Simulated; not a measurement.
# Simulated STM of TiSi2N4, 2 layers, AA', part 2 of 3

Wanted: filled- and empty-state images of TiSi2N4, 2 layers, AA'.

Plane-wave DFT, r2SCAN-D4, built-in PAW (the session's first sound run).

So far. Step 2 (Relaxing the slab): The lattice constant a goes from 2.920 to 2.917 Å.

**3. Band densities for the images**

This step: plane-wave DFT, r2SCAN-D4, built-in PAW; Tersoff-Hamann images.

In the Tersoff-Hamann model the current follows the density of the states between the Fermi level and the bias, at the tip's place. That density is a faint tail, so the mesh is dense, empty bands are added and converged tightly, and narrow windows give the spectrum.

The cell differs from the one that the last finished run ended in (c 65.585 → 33.520 Å).

File input.yaml:

```yaml
crystal:
  lattice:
    - [2.9166305281, 0.0, 0.0]
    - [-1.458315264, 2.5258761308, 0.0]
    - [0.0, 0.0, 33.5202610004]
  atoms:
    - { symbol: "N", position: [0.0, 0.0, 0.2535779778] }
    - { symbol: Si, position: [0.3333333333, 0.6666666667, 0.2684448531] }
    - { symbol: "N", position: [0.3333333333, 0.6666666667, 0.3203448212] }
    - { symbol: Ti, position: [0.0, 0.0, 0.3552981068] }
    - { symbol: "N", position: [0.3333333333, 0.6666666667, 0.3902507872] }
    - { symbol: Si, position: [0.3333333333, 0.6666666667, 0.4421294591] }
    - { symbol: "N", position: [0.0, 0.0, 0.4568608051] }
    - { symbol: "N", position: [0.3333333333, 0.6666666667, 0.5431391949] }
    - { symbol: Si, position: [0.0, 0.0, 0.5578705409] }
    - { symbol: "N", position: [0.0, 0.0, 0.6097492128] }
    - { symbol: Ti, position: [0.3333333333, 0.6666666667, 0.6447018932] }
    - { symbol: "N", position: [0.0, 0.0, 0.6796551788] }
    - { symbol: Si, position: [0.0, 0.0, 0.7315551469] }
    - { symbol: "N", position: [0.3333333333, 0.6666666667, 0.7464220222] }
kpoints:
  mp_grid: { grid: [24, 24, 1] }
hamiltonian:
  xc: r2scan
  dispersion: d4
scf:
  occupations: { method: fermi_dirac, width: 0.05 }
  convergence: { dr2_threshold: 1.0e-09 }
  n_extra_bands: 22
efield:
  axis: 3
  dipole_correction: true
  ramp_position: 0.97
  ramp_width: 0.06
output:
  band_densities:
    - { e_range: [-0.8, 0] }
    - { e_range: [-2.0, 0] }
    - { e_range: [-3.0, 0] }
    - { e_range: [0, 0.8] }
    - { e_range: [0, 2.0] }
    - { e_range: [0, 3.0] }
    - { e_range: [-3.0, -2.8] }
    - { e_range: [-2.8, -2.6] }
    - { e_range: [-2.6, -2.4] }
    - { e_range: [-2.4, -2.2] }
    - { e_range: [-2.2, -2.0] }
    - { e_range: [-2.0, -1.8] }
    - { e_range: [-1.8, -1.6] }
    - { e_range: [-1.6, -1.4] }
    - { e_range: [-1.4, -1.2] }
    - { e_range: [-1.2, -1.0] }
    - { e_range: [-1.0, -0.8] }
    - { e_range: [-0.8, -0.6] }
    - { e_range: [-0.6, -0.4] }
    - { e_range: [-0.4, -0.2] }
    - { e_range: [-0.2, 0.0] }
    - { e_range: [0.0, 0.2] }
    - { e_range: [0.2, 0.4] }
    - { e_range: [0.4, 0.6] }
    - { e_range: [0.6, 0.8] }
    - { e_range: [0.8, 1.0] }
    - { e_range: [1.0, 1.2] }
    - { e_range: [1.2, 1.4] }
    - { e_range: [1.4, 1.6] }
    - { e_range: [1.6, 1.8] }
    - { e_range: [1.8, 2.0] }
    - { e_range: [2.0, 2.2] }
    - { e_range: [2.2, 2.4] }
    - { e_range: [2.4, 2.6] }
    - { e_range: [2.6, 2.8] }
    - { e_range: [2.8, 3.0] }
  band_residual_tolerance: 0.0001
  dos: { projected: true, e_range: [-5, 4] }
  write_potential: true
  write_density: true
  volumetric_format: npy
```

Started as:

```sh
$ dft run input.yaml --threads 4 --pin off --max-ram 6144MiB --backend cpu --events-out ev --progress --plain --runs-dir out
```

Numbers of over 12 decimals in the logs are rounded to 6 here.

The program printed:

```text
[...]
Crystal: 14 atoms, lattice volume = 246.945 Å³
Basis set: ecut = 500 eV, 6351 PW (Γ), exchange–correlation on 96×96×1000 points (64 copies of the dense FFT grid, shifted against one another)
Bands: 62, of which v1, the nominal top of the filled ones, is band 40 counted from 1 (39 counted from 0)
Symmetry: 6 space group operations
k-points: 61 of 576 (time reversal used)
[...]
SCF iter   1: F=—  HF=-10661.875102 eV  |F-HF|=—  |Δ(HF+E_count)|=         —  Δρ=1.47e-2  dr2=9.99e-1  dr2_τ=1.44e0  ethr=1.77e-3  p=0.000 e·Å  D=4.82e-14 V/Å  ΔV_dip=-0.00 eV  dr2_dipole=1.64e-9  V_vac-E_F(+/−)=5.03/5.03 eV  ⟨swp⟩=7.3  Hψ=18720  notcnv=0  defer=661
efield: sawtooth ramp at fractional position 0.9700 (set: `efield.ramp_position`, or a place that a band, a saddle search or an elastic batch's reference lends), width 0.0600; the density the first Hamiltonian is built on has a dipole p = 0.000 e·Å; the dipole correction subtracts the counter field D = 4.82e-14 V/Å, which shifts the + side's vacuum level by -0.00 eV against the − side's; the planar-averaged density in the ramp window peaks in size at 1.7e-5 e/Å³
[...]
SCF iter   2: F=—  HF=-10662.234977 eV  |F-HF|=—  |Δ(HF+E_count)|=   3.60e-1  Δρ=1.23e-2  dr2=4.51e-1  dr2_τ=5.97e-2  ethr=1.25e-3  p=0.000 e·Å  D=8.05e-6 V/Å  ΔV_dip=-0.00 eV  dr2_dipole=2.93e-8  V_vac-E_F(+/−)=5.72/5.72 eV  ⟨swp⟩=3.9  Hψ=7581  notcnv=0  defer=872
[...]
SCF iter  15: F=-10662.177216 eV  HF=-10662.177216 eV  |F-HF|=9.50e-10  |Δ(HF+E_count)|=  4.22e-10  Δρ=2.49e-7  dr2=7.34e-10  dr2_τ=1.43e-11  ethr=1.00e-12  p=0.000 e·Å  D=2.01e-6 V/Å  ΔV_dip=-0.00 eV  dr2_dipole=2.63e-10  V_vac-E_F(+/−)=6.05/6.05 eV  ⟨swp⟩=8.3  Hψ=12027  notcnv=0
SCF 1 converged in 15 iterations: F = -10662.177216 eV  dr2 = 7.34e-10
[...]
SCF converged after 15 iterations
an eigenvalue changed by more than its tolerance at an iteration that met the thresholds in force, so the SCF went on 2 times, its first undamped step at iteration 14: the last check found none over its tolerance
Free energy (F): -10662.177216 eV
[...]
Internal energy: -10662.177216 eV  (E = F + TS)
E sigma→0 (E₀):  -10662.177216 eV
Entropy (-TS):   -0.000000 eV (-0.000 meV/atom)
Fermi energy:    3.317146 eV
Dipole field:    D = -0.000018 V/Å  (p = -0.000024 e·Å, saw-weighted, corrected)
Work function:   Φ+ = 6.0506 eV   Φ− = 6.0500 eV
Levels:          The Fermi level and band energies are counted from a zero that moves with the ramp; work functions are not
[...]
--- Band table (eV; the first three rows and the last of 61) ---
  k-point 0: bands = [... 36 lower, 2.0145, 2.0153, 2.0153, 2.2179, 5.3065, 5.3465, 7.2475, 7.2475, ... 18 higher]
  k-point 1: bands = [... 36 lower, 1.9815, 1.9824, 2.0306, 2.2425, 5.2929, 5.3261, 7.2146, 7.2236, ... 18 higher]
  k-point 2: bands = [... 36 lower, 1.8872, 1.8885, 2.0498, 2.2656, 5.2312, 5.2485, 7.1565, 7.1799, ... 18 higher]
  k-point 60: bands = [... 36 lower, 1.7948, 1.7948, 2.5020, 2.5020, 4.6559, 4.6604, 6.2742, 6.2742, ... 18 higher]
--- Band densities, each state counted as filled ---
  window                                       electrons  max residual (eV)  cut levels
  e_range: [-0.8, 0]                            0.000000                  -           0
  e_range: [-2, 0]                              8.954861             2.2e-6           0
  e_range: [-3, 0]                             17.107639             2.2e-6           0
  e_range: [0, 0.8]                             0.000000                  -           0
  e_range: [0, 2]                               3.975694             4.6e-5           0
  e_range: [0, 3]                               4.013889             4.6e-5           0
  e_range: [-3, -2.8]                           1.378472             1.5e-6           0
  e_range: [-2.8, -2.6]                         1.645833             1.1e-6           0
  e_range: [-2.6, -2.4]                         1.930556             1.1e-6           0
  e_range: [-2.4, -2.2]                         1.760417             1.3e-6           0
  e_range: [-2.2, -2]                           1.437500             1.1e-6           0
  e_range: [-2, -1.8]                           1.645833             2.0e-6           0
  e_range: [-1.8, -1.6]                         2.552083             2.0e-6           0
  e_range: [-1.6, -1.4]                         2.288194             2.0e-6           0
  e_range: [-1.4, -1.2]                         1.451389             2.0e-6           0
  e_range: [-1.2, -1]                           0.670139             2.2e-6           0
  e_range: [-1, -0.8]                           0.347222             1.9e-6           0
  e_range: [-0.8, -0.6]                         0.000000                  -           0
  e_range: [-0.6, -0.4]                         0.000000                  -           0
  e_range: [-0.4, -0.2]                         0.000000                  -           0
  e_range: [-0.2, 0]                            0.000000                  -           0
  e_range: [0, 0.2]                             0.000000                  -           0
  e_range: [0.2, 0.4]                           0.000000                  -           0
  e_range: [0.4, 0.6]                           0.000000                  -           0
  e_range: [0.6, 0.8]                           0.000000                  -           0
  e_range: [0.8, 1]                             1.500000             3.5e-5           0
  e_range: [1, 1.2]                             1.395833             3.1e-5           0
  e_range: [1.2, 1.4]                           0.513889             4.4e-5           0
  e_range: [1.4, 1.6]                           0.208333             4.6e-5           0
  e_range: [1.6, 1.8]                           0.166667             4.1e-6           0
  e_range: [1.8, 2]                             0.190972             4.1e-5           0
  e_range: [2, 2.2]                             0.024306             4.1e-6           0
  e_range: [2.2, 2.4]                           0.000000                  -           0
  e_range: [2.4, 2.6]                           0.000000                  -           0
  e_range: [2.6, 2.8]                           0.000000                  -           0
  e_range: [2.8, 3]                             0.013889             1.4e-5           0
```

Run time: 84 s. Hardware: 4 threads of Arm Neoverse V2, shared host; peak memory 2.1 GiB.

Numbers from this step:

* dipole along the normal: -2.41e-5 e·Å
* decay constant at -2 V: 1.566 Å⁻¹
* decay constant at -3 V: 1.590 Å⁻¹
* decay constant at +2 V: 1.268 Å⁻¹
* decay constant at +3 V: 1.244 Å⁻¹

Tip height over the top atom over a1 and a2. Constant current at the density 1.344e-06 e/Å^3, sample bias +2 V.

Values in Å, 12 rows by 16 columns, each cell a mean:
```
3.52 3.52 3.52 3.52 3.51 3.51 3.51 3.51 3.51 3.51 3.51 3.52 3.52 3.52 3.52 3.52
3.52 3.52 3.52 3.52 3.53 3.53 3.53 3.53 3.53 3.53 3.53 3.52 3.52 3.52 3.52 3.52
3.51 3.52 3.52 3.53 3.54 3.54 3.54 3.54 3.54 3.53 3.52 3.52 3.51 3.51 3.51 3.51
3.50 3.51 3.53 3.54 3.54 3.55 3.55 3.54 3.53 3.52 3.51 3.50 3.49 3.49 3.49 3.49
3.50 3.51 3.53 3.54 3.54 3.54 3.54 3.53 3.52 3.50 3.49 3.47 3.47 3.46 3.47 3.48
3.50 3.51 3.53 3.54 3.54 3.54 3.53 3.51 3.49 3.48 3.46 3.44 3.44 3.44 3.46 3.47
3.50 3.51 3.53 3.53 3.53 3.52 3.51 3.49 3.46 3.45 3.43 3.42 3.42 3.43 3.45 3.47
3.50 3.51 3.52 3.53 3.52 3.51 3.49 3.47 3.44 3.42 3.41 3.41 3.42 3.43 3.46 3.48
3.51 3.52 3.52 3.52 3.51 3.49 3.47 3.45 3.43 3.42 3.41 3.42 3.43 3.45 3.47 3.49
3.52 3.52 3.52 3.51 3.50 3.49 3.47 3.45 3.44 3.43 3.43 3.44 3.46 3.47 3.49 3.50
3.52 3.52 3.52 3.51 3.50 3.49 3.47 3.46 3.46 3.46 3.46 3.47 3.48 3.50 3.51 3.52
3.53 3.52 3.52 3.51 3.51 3.50 3.49 3.49 3.48 3.49 3.49 3.50 3.51 3.51 3.52 3.52
```
Columns: a1 from 0 to 0.958; rows upwards: a2 from 0 to 0.958.

Tip height over the top atom over a1 and a2. Constant current at the density 1.453e-06 e/Å^3, sample bias +3 V.

Values in Å, 12 rows by 16 columns, each cell a mean:
```
3.52 3.52 3.52 3.52 3.51 3.51 3.51 3.51 3.51 3.51 3.51 3.51 3.52 3.52 3.52 3.52
3.52 3.52 3.52 3.52 3.53 3.53 3.53 3.53 3.53 3.53 3.52 3.52 3.52 3.52 3.52 3.52
3.51 3.52 3.52 3.53 3.53 3.54 3.54 3.54 3.53 3.53 3.52 3.52 3.51 3.51 3.51 3.51
3.50 3.51 3.53 3.53 3.54 3.54 3.54 3.54 3.53 3.52 3.51 3.50 3.49 3.49 3.49 3.49
3.50 3.51 3.53 3.53 3.54 3.54 3.54 3.53 3.52 3.50 3.49 3.48 3.47 3.47 3.47 3.48
3.50 3.51 3.53 3.53 3.54 3.53 3.52 3.51 3.49 3.48 3.46 3.45 3.44 3.45 3.46 3.48
3.50 3.51 3.52 3.53 3.53 3.52 3.51 3.49 3.47 3.45 3.43 3.42 3.43 3.44 3.46 3.47
3.50 3.51 3.52 3.52 3.52 3.51 3.49 3.47 3.45 3.43 3.42 3.41 3.42 3.44 3.46 3.48
3.51 3.52 3.52 3.52 3.51 3.49 3.47 3.46 3.43 3.42 3.42 3.42 3.44 3.45 3.48 3.49
3.52 3.52 3.52 3.51 3.50 3.49 3.47 3.45 3.44 3.43 3.44 3.44 3.46 3.47 3.49 3.51
3.52 3.52 3.52 3.51 3.50 3.49 3.48 3.47 3.46 3.46 3.46 3.47 3.48 3.50 3.51 3.52
3.52 3.52 3.52 3.51 3.50 3.50 3.49 3.49 3.48 3.49 3.49 3.50 3.51 3.51 3.52 3.52
```
Columns: a1 from 0 to 0.958; rows upwards: a2 from 0 to 0.958.

Tip height over the top atom over a1 and a2. Constant current at the density 9.594e-06 e/Å^3, sample bias -2 V.

Values in Å, 12 rows by 16 columns, each cell a mean:
```
3.44 3.45 3.47 3.49 3.51 3.52 3.54 3.54 3.54 3.53 3.52 3.50 3.48 3.46 3.45 3.44
3.46 3.47 3.50 3.52 3.55 3.56 3.57 3.57 3.56 3.55 3.53 3.51 3.48 3.46 3.45 3.45
3.48 3.50 3.53 3.55 3.57 3.58 3.59 3.58 3.57 3.55 3.53 3.50 3.48 3.46 3.45 3.46
3.50 3.53 3.55 3.57 3.59 3.60 3.59 3.59 3.57 3.55 3.52 3.49 3.47 3.46 3.46 3.47
3.52 3.54 3.57 3.58 3.59 3.59 3.59 3.57 3.55 3.53 3.49 3.47 3.45 3.45 3.47 3.49
3.52 3.54 3.57 3.58 3.58 3.58 3.56 3.55 3.52 3.50 3.47 3.45 3.44 3.45 3.47 3.49
3.52 3.54 3.55 3.56 3.56 3.55 3.53 3.51 3.49 3.46 3.44 3.43 3.44 3.45 3.47 3.49
3.51 3.52 3.53 3.53 3.52 3.51 3.49 3.48 3.45 3.44 3.43 3.43 3.43 3.45 3.47 3.49
3.49 3.49 3.50 3.49 3.49 3.48 3.46 3.45 3.44 3.43 3.43 3.43 3.44 3.45 3.46 3.48
3.46 3.47 3.47 3.46 3.46 3.46 3.45 3.45 3.45 3.45 3.45 3.45 3.45 3.45 3.46 3.46
3.45 3.45 3.45 3.45 3.46 3.46 3.47 3.47 3.47 3.47 3.47 3.47 3.46 3.46 3.45 3.45
3.44 3.44 3.45 3.46 3.48 3.49 3.50 3.51 3.51 3.51 3.50 3.49 3.47 3.46 3.45 3.44
```
Columns: a1 from 0 to 0.958; rows upwards: a2 from 0 to 0.958.

Tip height over the top atom over a1 and a2. Constant current at the density 1.646e-05 e/Å^3, sample bias -3 V.

Ten even steps from '_' (3.44 Å) to '@' (3.59 Å):
```
____....::--====++++********++++====--::....____
__....::--==++++****######****++++==--::....____
....::--==++****############****++==--::....____
..::--==++**####%%%%%%%%%%####**++==--::........
::--==++**####%%@@@@@@@@%%####**++==--::........
--==++**####%%@@@@@@@@@@%%####**++==--::......::
--==++**##%%@@@@@@@@@@@@%%##**++==--::::....::::
==++**##%%@@@@@@@@@@@@@@%%##**++==--::......::--
==++**##%%@@@@@@@@@@@@%%##**++==--::........::--
==**####%%@@@@@@@@@@%%####**==--::::......::::--
++**####%%@@@@@@@@%%####**++==--::........::--==
++**####%%%%%%%%%%####**++==--::....__....::--==
++****############****++==--::..________..::--==
==++****######****++====--::..__________..::--==
==++++********++++==----::..____________..::----
====++++++++++====--::::..______________..::::--
--============----::::....____________....::::--
--------------::::......______________......::::
::::::::::::::::..........________..........::::
................................................
....................::::::::::::::::............
________......::::::::----------::::::::......__
________....::::------========------::::....____
______....::----======++++++======----::....____
```
Columns: a1 from 0 to 0.958; rows upwards: a2 from 0 to 0.958.

Density over a1 and a2. Constant height 3.5 Å over the top atom, sample bias -2 V.

Ten even steps from '_' (0.76 × 1e-5 e/Å³) to '@' (1.33 × 1e-5 e/Å³):
```
____......::----====++++++++====----::......____
__....::::--====++**********++====--::::....____
....::::--==++****########****++==--::::....____
....::--==++**####%%%%%%####**++==--::......__..
..::--==++**##%%%%%%%%%%%%##**++==--::..........
::--==++**##%%%%@@@@@@%%%%##**++==--::..........
::--==**##%%%%@@@@@@@@%%%%##**==--::::........::
--==++**##%%@@@@@@@@@@%%##**++==--::..........::
--==**##%%%%@@@@@@@@%%%%##**==--::::........::::
==++**##%%%%@@@@@@%%%%##**++==--::..........::--
==++**##%%%%%%%%%%%%##**++==--::....____....::--
==++**####%%%%%%####**++==--::....______....::--
==++****########****++==--::....________....::--
====++**********++====--::....__________....::--
--====++++++++====----::....____________....::--
----==========----::::....______________....::::
::------------::::::....________________....::::
::::::::::::::::......__________________......::
....::::..............________________..........
................................................
................................................
__________........::::::::::::::::::........____
________......::::::------------::::::......____
______......::::----==========----::::......____
```
Columns: a1 from 0 to 0.958; rows upwards: a2 from 0 to 0.958.

Table of local density of states 4 A over the top atom by energy, zero at the Fermi level of the run, which the smearing sets inside the gap; values in e/(Å³ eV):

```csv
energy (eV),mean over the cell,over N (atom 14),over Si (atom 13)
-2.90,9.3e-7,1.0e-6,8.8e-7
-2.70,1.2e-6,1.4e-6,1.1e-6
-2.50,2.7e-6,3.0e-6,2.5e-6
-2.30,1.2e-6,1.5e-6,1.0e-6
-2.10,7.6e-7,1.0e-6,6.2e-7
-1.90,2.0e-6,2.5e-6,1.8e-6
-1.70,2.4e-6,3.1e-6,2.1e-6
-1.50,2.0e-6,2.8e-6,1.7e-6
-1.30,1.8e-6,2.2e-6,1.7e-6
-1.10,1.5e-6,1.7e-6,1.4e-6
-0.90,1.4e-7,3.4e-7,3.9e-8
-0.70,0,0,0
-0.50,0,0,0
-0.30,0,0,0
-0.10,0,0,0
0.10,0,0,0
0.30,0,0,0
0.50,0,0,0
0.70,0,0,0
0.90,5.3e-7,6.3e-7,6.0e-7
1.10,4.7e-7,5.3e-7,5.0e-7
1.30,1.1e-7,1.1e-7,1.1e-7
1.50,1.6e-8,1.5e-8,1.7e-8
1.70,4.1e-8,4.3e-8,4.1e-8
1.90,6.9e-7,6.9e-7,7.0e-7
2.10,2.0e-7,2.0e-7,2.0e-7
2.30,0,0,0
2.50,0,0,0
2.70,0,0,0
2.90,8.3e-11,2.5e-10,5.1e-15
```

States from -0.8 to 0 eV. The planar mean of the window's density stays at 0 e/Å³ for height over the top atom from 1.5 to 6.75 Å.

(Part 2 of 3 ends here.)

[Logs are printed without paths, hosts, clocks, repeated set-up lines and the standing remarks that a program may print on its own settings, such as how far it seeks lower states.]

[Hosts, paths, dates, database ids (printed as entryN), source tags and the programs' standing remarks are cut or masked in the printed files.]
